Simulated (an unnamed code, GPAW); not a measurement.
# An Al chain with one Si atom in line: relaxation, then transmission at several levels, part 3 of 4

How well does an Al chain with one Si atom in line conduct once its atoms have relaxed, and how much do cheaper levels lose?

GPAW 26.7.0 and the unnamed code; unnamed-code plane waves; relaxation of the junction with the lead ends held; PAW set soft_1 (the session's first sound run).

So far, transmission at the Fermi level (one spin): step 3 (plane-wave reference (PBE)) 1.31. Also open channels of the lead at the Fermi level (one spin): step 3 2.

**4. Double-zeta polarised basis**

The script solves lead and junction separately, takes H and S in the orbital basis, and joins semi-infinite leads through their self-energies; the dzp basis is the working standard.

This step: GPAW LCAO, PAW setups; Landauer transmission from Green's functions with principal layers (ASE), zero bias (GPAW 26.7.0).

run.py reads:

```python
import json
import numpy as np
from ase import Atoms
from ase.transport.calculators import TransportCalculator
from gpaw import GPAW, FermiDirac
from gpaw.lcao.tools import get_lcao_hamiltonian
from scipy.linalg import eigh

# The junction with lead layers at both ends, along the third cell vector
device = Atoms(
    ['Al', 'Al', 'Al', 'Al', 'Al', 'Al', 'Al', 'Si', 'Al', 'Al', 'Al', 'Al', 'Al', 'Al', 'Al'],
    positions=[
        [4.50000, 4.50000, 1.20000],
        [4.50000, 4.50000, 3.60000],
        [4.50000, 4.50000, 6.00000],
        [4.50000, 4.50000, 8.40000],
        [4.50000, 4.50000, 10.80000],
        [3.82544, 4.54659, 13.25080],
        [4.22012, 4.51768, 15.83148],
        [3.04772, 4.58825, 17.87100],
        [4.21768, 4.52060, 19.91248],
        [3.82507, 4.53931, 22.49538],
        [4.50000, 4.50000, 24.94780],
        [4.50000, 4.50000, 27.34780],
        [4.50000, 4.50000, 29.74780],
        [4.50000, 4.50000, 32.14780],
        [4.50000, 4.50000, 34.54780]],
    cell=[[9.0, 0.0, 0.0], [0.0, 9.0, 0.0], [0.0, 0.0, 35.7478]],
    pbc=True)

# One principal layer of the lead: the first 4 atoms of the device
lead = Atoms(
    ['Al', 'Al', 'Al', 'Al'],
    positions=[
        [4.50000, 4.50000, 1.20000],
        [4.50000, 4.50000, 3.60000],
        [4.50000, 4.50000, 6.00000],
        [4.50000, 4.50000, 8.40000]],
    cell=[[9.0, 0.0, 0.0], [0.0, 9.0, 0.0], [0.0, 0.0, 9.6]],
    pbc=True)

settings = dict(mode='lcao', basis='dzp', xc='PBE', h=0.2,
                occupations=FermiDirac(0.1), maxiter=250,
                mixer=dict(beta=0.1, nmaxold=8, weight=100.0),
                convergence=dict(density=0.0001))
energies = np.arange(-2, 2 + 1e-9, 0.025)
eta = 0.0001
n1, n2 = 1, 1
# k and -k transmit alike, so half of the mesh across the current serves
mesh = [(i, j) for i in range(n1) for j in range(n2) if (i, j) <= (-i % n1, -j % n2)]
weights = np.array([1 if (i, j) == (-i % n1, -j % n2) else 2 for i, j in mesh]) / (n1 * n2)

# [... helper functions left out ...]
fermi_lead = ground_state(lead, (1, 1, 12), 'lead.txt')
fermi_device = ground_state(device, (1, 1, 2), 'device.txt')
# [... loop over the mesh left out, but for ...]
        # Shift the lead onto the potential of the device's first layer
        shift = ((H[:, 0, 0] - H0[:, 0, 0]) / S0[0, 0]).real.mean()
# [...]
kT = 8.617333e-5 * 300
bias = [0.1, 0.2, 0.5, 1.0, 1.5, 2.0]
# [... integrals and printing left out ...]
```

The run is started by

```sh
OMP_NUM_THREADS=1 OPENBLAS_NUM_THREADS=1 python run.py
```

The program printed:

```text
basis functions: device 195, principal layer 52
Fermi level: lead -3.1259 eV, device -3.1077 eV; lead shifted by 0.0035 eV
largest coupling past the next layer 1.42e-15 eV, largest misfit of the first layer 0.036 eV
  E-E_F (eV)   T (one spin)  channels
    -2.000    6.7467e-01    1.0000
    -1.975    6.6084e-01    1.0000
    -1.950    6.4719e-01    1.0000
    -1.925    6.3377e-01    1.0000
    -1.900    6.2059e-01    1.0000
    -1.875    6.0771e-01    1.0000
    -1.850    5.9514e-01    1.0000
    -1.825    5.8291e-01    1.0000
    -1.800    5.7105e-01    1.0000
    -1.775    5.5958e-01    1.0000
    -1.750    5.4852e-01    1.0000
    -1.725    5.3789e-01    1.0000
    -1.700    5.2770e-01    1.0000
    -1.675    5.1797e-01    1.0000
    -1.650    5.0870e-01    1.0000
    -1.625    4.9991e-01    1.0000
[...]
1.825    2.3850e+00    3.0000
     1.850    2.3839e+00    3.0000
     1.875    2.3820e+00    3.0000
     1.900    2.3793e+00    3.0000
     1.925    2.3758e+00    3.0000
     1.950    2.3714e+00    3.0000
     1.975    2.3661e+00    3.0000
     2.000    2.3598e+00    3.0000
conductance at 300 K: 1.3068 G0 a cell; thermopower -2.721 uV/K
current from the zero-bias T(E) at 0.1 V: 10.114 uA
current from the zero-bias T(E) at 0.2 V: 20.164 uA
current from the zero-bias T(E) at 0.5 V: 48.775 uA
current from the zero-bias T(E) at 1.0 V: 81.19 uA
current from the zero-bias T(E) at 1.5 V: 108.35 uA
current from the zero-bias T(E) at 2.0 V: 135.26 uA
```

This step gave:

```
thermopower                                    : -2.721 μV/K
largest coupling past the next principal layer : 1.42e-15 eV
largest misfit of the first principal layer    : 0.03625 eV
shift that aligns the lead                     : 0.003519 eV
basis functions of the junction                : 195
basis functions of a principal layer           : 52
transmission at the Fermi level (one spin)     : 1.310
```

One spin. Transmission, zone mean against energy, zero at the Fermi level:

```
energy (eV)  transmission, zone mean
     -2.000                    0.675
     -1.900                    0.621
     -1.800                    0.571
     -1.700                    0.528
     -1.600                    0.492
     -1.500                    0.462
     -1.400                    0.430
     -1.300                    0.125
     -1.200                   6.3e-8
     -1.100                   2.6e-8
     -1.000                  7.6e-10
     -0.900                  2.2e-11
     -0.800                  4.2e-12
     -0.700                  2.6e-12
     -0.600                  2.8e-12
     -0.500                  1.9e-11
     -0.400                   3.0e-7
     -0.300                    0.613
     -0.200                     1.10
     -0.100                     1.25
      0.000                     1.31
      0.100                     1.34
      0.200                     1.36
      0.300                     1.38
      0.400                     1.40
      0.500                     1.41
      0.600                     1.41
      0.700                     1.40
      0.800                     1.37
      0.900                     1.31
      1.000                     1.60
      1.100                     1.91
      1.200                     2.12
      1.300                     2.24
      1.400                     2.30
      1.500                     2.34
      1.600                     2.37
      1.700                     2.38
      1.800                     2.39
      1.900                     2.38
      2.000                     2.36
```

Crossings of the lead's bands, unfolded to its shortest repeat. Table of open channels, zone mean by energy, zero at the Fermi level:

energy (eV), open channels, zone mean and a bar:
```
   -2.000       1.00 ##########
   -1.900       1.00 ##########
   -1.800       1.00 ##########
   -1.700       1.00 ##########
   -1.600       1.00 ##########
   -1.500       1.00 ##########
   -1.400       1.00 ##########
   -1.300       1.00 ##########
   -1.200       0.00 
   -1.100       0.00 
   -1.000       0.00 
   -0.900       0.00 
   -0.800       0.00 
   -0.700       0.00 
   -0.600       0.00 
   -0.500       0.00 
   -0.400       0.00 
   -0.300       2.00 ####################
   -0.200       2.00 ####################
   -0.100       2.00 ####################
    0.000       2.00 ####################
    0.100       2.00 ####################
    0.200       2.00 ####################
    0.300       2.00 ####################
    0.400       2.00 ####################
    0.500       2.00 ####################
    0.600       2.00 ####################
    0.700       2.00 ####################
    0.800       2.00 ####################
    0.900       2.00 ####################
    1.000       3.00 ##############################
    1.100       3.00 ##############################
    1.200       3.00 ##############################
    1.300       3.00 ##############################
    1.400       3.00 ##############################
    1.500       3.00 ##############################
    1.600       3.00 ##############################
    1.700       3.00 ##############################
    1.800       3.00 ##############################
    1.900       3.00 ##############################
    2.000       3.00 ##############################
```

Not self-consistent under bias; the bias window is split evenly. Current through one cell, from the zero-bias transmission against bias:

```
bias (V)  current through one cell, from the zero-bias transmission (μA)
   0.100                                                            10.1
   0.200                                                            20.2
   0.500                                                            48.8
   1.000                                                            81.2
   1.500                                                             108
   2.000                                                             135
```

Table of transmission of the three most open eigenchannels by energy, zero at the Fermi level:

```
energy (eV)  channel 1  channel 2  channel 3
     -2.000      0.675    2.1e-12          0
     -1.800      0.571    2.0e-12          0
     -1.600      0.492    1.9e-12          0
     -1.400      0.430    1.9e-12          0
     -1.200     6.3e-8    1.8e-12          0
     -1.000    7.6e-10    1.8e-12          0
     -0.800    2.4e-12    1.8e-12          0
     -0.600    1.7e-12    1.1e-12          0
     -0.400     1.9e-7     1.1e-7    1.8e-12
     -0.200      0.890      0.214    1.1e-12
      0.000      0.947      0.364          0
      0.200      0.887      0.477    1.1e-12
      0.400      0.804      0.595    2.2e-12
      0.600      0.720      0.689    2.1e-11
      0.800      0.728      0.640    6.5e-10
      1.000      0.727      0.621      0.251
      1.200      0.717      0.714      0.684
      1.400      0.871      0.717      0.716
      1.600      0.902      0.736      0.728
      1.800      0.885      0.776      0.724
      2.000      0.847      0.832      0.680
```

At the Fermi level T is 1.31 against 1.31 in plane waves. Couplings past the next layer reach 1.4e-15 eV, small enough to drop; the matrix elements of the cell's first layer differ from the bulk lead's by up to 0.036 eV. That layer keeps its own values in the calculation, and only beyond it is the lead taken as perfect. The Fermi levels of lead and junction count from different zeros of potential, one for each periodic cell; with both set to zero, the small remaining shift is what aligns them. By hand: G = 1.307 × 77.48 μS = 101 μS, a resistance of 9.88 kΩ; at 0.1 V a linear junction would pass 10.1 μA, and the integral over the bias window gives 10.1 μA. Mott's formula, S = -(π²/3)(k_B²T/e) d ln T/dE, has the prefactor 7.33 μV/K·eV at 300 K; T = 1.298 at -0.025 eV and 1.321 at 0.025 eV give a slope of 0.341 per eV and S = -2.50 μV/K, beside -2.72 μV/K from the thermal integral, which interpolates the same grid.

**5. Single-zeta polarised basis**

One radial function a shell plus polarisation makes the matrices smaller; the question is what that costs.

run.py, as its differences from that of step 4:

```diff
@@ -41,3 +41,3 @@
 
-settings = dict(mode='lcao', basis='dzp', xc='PBE', h=0.2,
+settings = dict(mode='lcao', basis='szp(dzp)', xc='PBE', h=0.2,
                 occupations=FermiDirac(0.1), maxiter=250,
```

The program printed:

```text
basis functions: device 135, principal layer 36
Fermi level: lead -3.5823 eV, device -3.5253 eV; lead shifted by 0.0069 eV
largest coupling past the next layer 1.49e-15 eV, largest misfit of the first layer 0.038 eV
  E-E_F (eV)   T (one spin)  channels
    -2.000    6.7061e-01    1.0000
    -1.975    6.5908e-01    1.0000
    -1.950    6.4783e-01    1.0000
[...]
1.975    2.4545e+00    3.0000
     2.000    2.4548e+00    3.0000
conductance at 300 K: 1.2961 G0 a cell; thermopower -2.497 uV/K
current from the zero-bias T(E) at 0.1 V: 10.033 uA
current from the zero-bias T(E) at 0.2 V: 20.008 uA
current from the zero-bias T(E) at 0.5 V: 48.592 uA
current from the zero-bias T(E) at 1.0 V: 80.607 uA
current from the zero-bias T(E) at 1.5 V: 106.87 uA
current from the zero-bias T(E) at 2.0 V: 137.64 uA
```

Numbers from this step:

- conductance: 1.296 G₀
- thermopower: -2.497 μV/K
- largest coupling past the next principal layer: 1.49e-15 eV
- largest misfit of the first principal layer: 0.03799 eV
- shift that aligns the lead: 0.006884 eV
- basis functions of the junction: 135
- basis functions of a principal layer: 36
- transmission at the Fermi level (one spin): 1.299

One spin. Table of transmission, zone mean by energy, zero at the Fermi level:

```
energy (eV)  transmission, zone mean
     -2.000                    0.671
     -1.900                    0.626
     -1.800                    0.588
     -1.700                    0.556
     -1.600                    0.530
     -1.500                    0.501
     -1.400                    0.294
     -1.300                   8.6e-8
     -1.200                   6.9e-9
     -1.100                   3.2e-8
     -1.000                  2.8e-10
     -0.900                  1.6e-11
     -0.800                  2.6e-12
     -0.700                        0
     -0.600                        0
     -0.500                  3.4e-12
     -0.400                   1.6e-9
     -0.300                    0.648
     -0.200                     1.12
     -0.100                     1.24
      0.000                     1.30
      0.100                     1.33
      0.200                     1.35
      0.300                     1.38
      0.400                     1.39
      0.500                     1.39
      0.600                     1.37
      0.700                     1.33
      0.800                     1.37
      0.900                     1.66
      1.000                     1.90
      1.100                     2.09
      1.200                     2.21
      1.300                     2.29
      1.400                     2.34
      1.500                     2.37
      1.600                     2.40
      1.700                     2.42
      1.800                     2.44
      1.900                     2.45
      2.000                     2.45
```

The conductance, 1.30 G₀, lies 0.8 % below that of the dzp run.

**6. GPAW, sz: basis = "sz(dzp)"**

One function for each valence shell of the setup, as for a first survey of a large system.

run.py, as its differences from that of step 5:

```diff
@@ -41,3 +41,3 @@
 
-settings = dict(mode='lcao', basis='szp(dzp)', xc='PBE', h=0.2,
+settings = dict(mode='lcao', basis='sz(dzp)', xc='PBE', h=0.2,
                 occupations=FermiDirac(0.1), maxiter=250,
```

The program printed:

```text
basis functions: device 60, principal layer 16
Fermi level: lead -3.8293 eV, device -3.7362 eV; lead shifted by 0.0118 eV
largest coupling past the next layer 9.58e-16 eV, largest misfit of the first layer 0.039 eV
  E-E_F (eV)   T (one spin)  channels
    -2.000    5.4808e-01    1.0000
    -1.975    5.2663e-01    1.0000
    -1.950    5.0393e-01    1.0000
[...]
1.975    2.4919e+00    3.0000
     2.000    2.4948e+00    3.0000
conductance at 300 K: 1.3436 G0 a cell; thermopower -2.322 uV/K
current from the zero-bias T(E) at 0.1 V: 10.399 uA
current from the zero-bias T(E) at 0.2 V: 20.734 uA
current from the zero-bias T(E) at 0.5 V: 50.378 uA
current from the zero-bias T(E) at 1.0 V: 84.477 uA
current from the zero-bias T(E) at 1.5 V: 110.63 uA
current from the zero-bias T(E) at 2.0 V: 143.17 uA
```

Numbers from this step:

| Item | Value |
| --- | --- |
| conductance | 1.344 G₀ |
| thermopower | -2.322 μV/K |
| largest coupling past the next principal layer | 9.58e-16 eV |
| largest misfit of the first principal layer | 0.03930 eV |
| shift that aligns the lead | 0.01181 eV |
| basis functions of the junction | 60 |
| basis functions of a principal layer | 16 |
| transmission at the Fermi level (one spin) | 1.347 |

One spin. Table of transmission, zone mean by energy, zero at the Fermi level:

```
energy (eV)  transmission, zone mean
     -2.000                    0.548
     -1.900                    0.453
     -1.800                    0.300
     -1.700                   6.3e-7
     -1.600                   1.6e-7
     -1.500                   2.9e-9
     -1.400                  5.3e-10
     -1.300                  2.6e-10
     -1.200                  5.6e-10
     -1.100                  2.1e-10
     -1.000                  8.2e-12
     -0.900                  1.4e-12
     -0.800                        0
     -0.700                        0
     -0.600                        0
     -0.500                   2.2e-8
     -0.400                   0.0720
     -0.300                    0.750
     -0.200                     1.16
     -0.100                     1.29
      0.000                     1.35
      0.100                     1.37
      0.200                     1.39
      0.300                     1.41
      0.400                     1.41
      0.500                     1.39
      0.600                     1.30
      0.700                     1.37
      0.800                     1.55
      0.900                     1.72
      1.000                     1.89
      1.100                     2.05
      1.200                     2.17
      1.300                     2.27
      1.400                     2.33
      1.500                     2.38
      1.600                     2.42
      1.700                     2.44
      1.800                     2.46
      1.900                     2.48
      2.000                     2.49
```

The conductance, 1.34 G₀, lies 2.8 % above that of the dzp run.

**7. LDA in the dzp basis: xc = "LDA"**

Back in the dzp basis, the functional changes from PBE to LDA, to set the spread between functionals beside that between bases.

run.py, as its differences from that of step 6:

```diff
@@ -41,3 +41,3 @@
 
-settings = dict(mode='lcao', basis='sz(dzp)', xc='PBE', h=0.2,
+settings = dict(mode='lcao', basis='dzp', xc='LDA', h=0.2,
                 occupations=FermiDirac(0.1), maxiter=250,
```

The program printed:

```text
basis functions: device 195, principal layer 52
Fermi level: lead -3.2559 eV, device -3.2387 eV; lead shifted by 0.0042 eV
largest coupling past the next layer 1.29e-15 eV, largest misfit of the first layer 0.039 eV
  E-E_F (eV)   T (one spin)  channels
    -2.000    6.6808e-01    1.0000
    -1.975    6.5395e-01    1.0000
    -1.950    6.4001e-01    1.0000
[...]
1.975    2.3583e+00    3.0000
     2.000    2.3512e+00    3.0000
conductance at 300 K: 1.3346 G0 a cell; thermopower -2.856 uV/K
current from the zero-bias T(E) at 0.1 V: 10.329 uA
current from the zero-bias T(E) at 0.2 V: 20.587 uA
current from the zero-bias T(E) at 0.5 V: 49.731 uA
current from the zero-bias T(E) at 1.0 V: 82.425 uA
current from the zero-bias T(E) at 1.5 V: 109.28 uA
current from the zero-bias T(E) at 2.0 V: 137.95 uA
```

Numbers from this step:

* conductance: 1.335 G₀
* thermopower: -2.856 μV/K
* largest coupling past the next principal layer: 1.29e-15 eV
* largest misfit of the first principal layer: 0.03910 eV
* shift that aligns the lead: 0.004218 eV
* basis functions of the junction: 195
* basis functions of a principal layer: 52
* transmission at the Fermi level (one spin): 1.339

The conductance, 1.33 G₀, lies 2.1 % above that of the dzp run.

(Part 3 of 4 ends here.)

[Logs are printed without paths, hosts, clocks, repeated set-up lines and the standing remarks that a program may print on its own settings, such as how far it seeks lower states.]

[Hosts, paths, dates, database ids (printed as entryN), source tags and the programs' standing remarks are cut or masked in the printed files.]
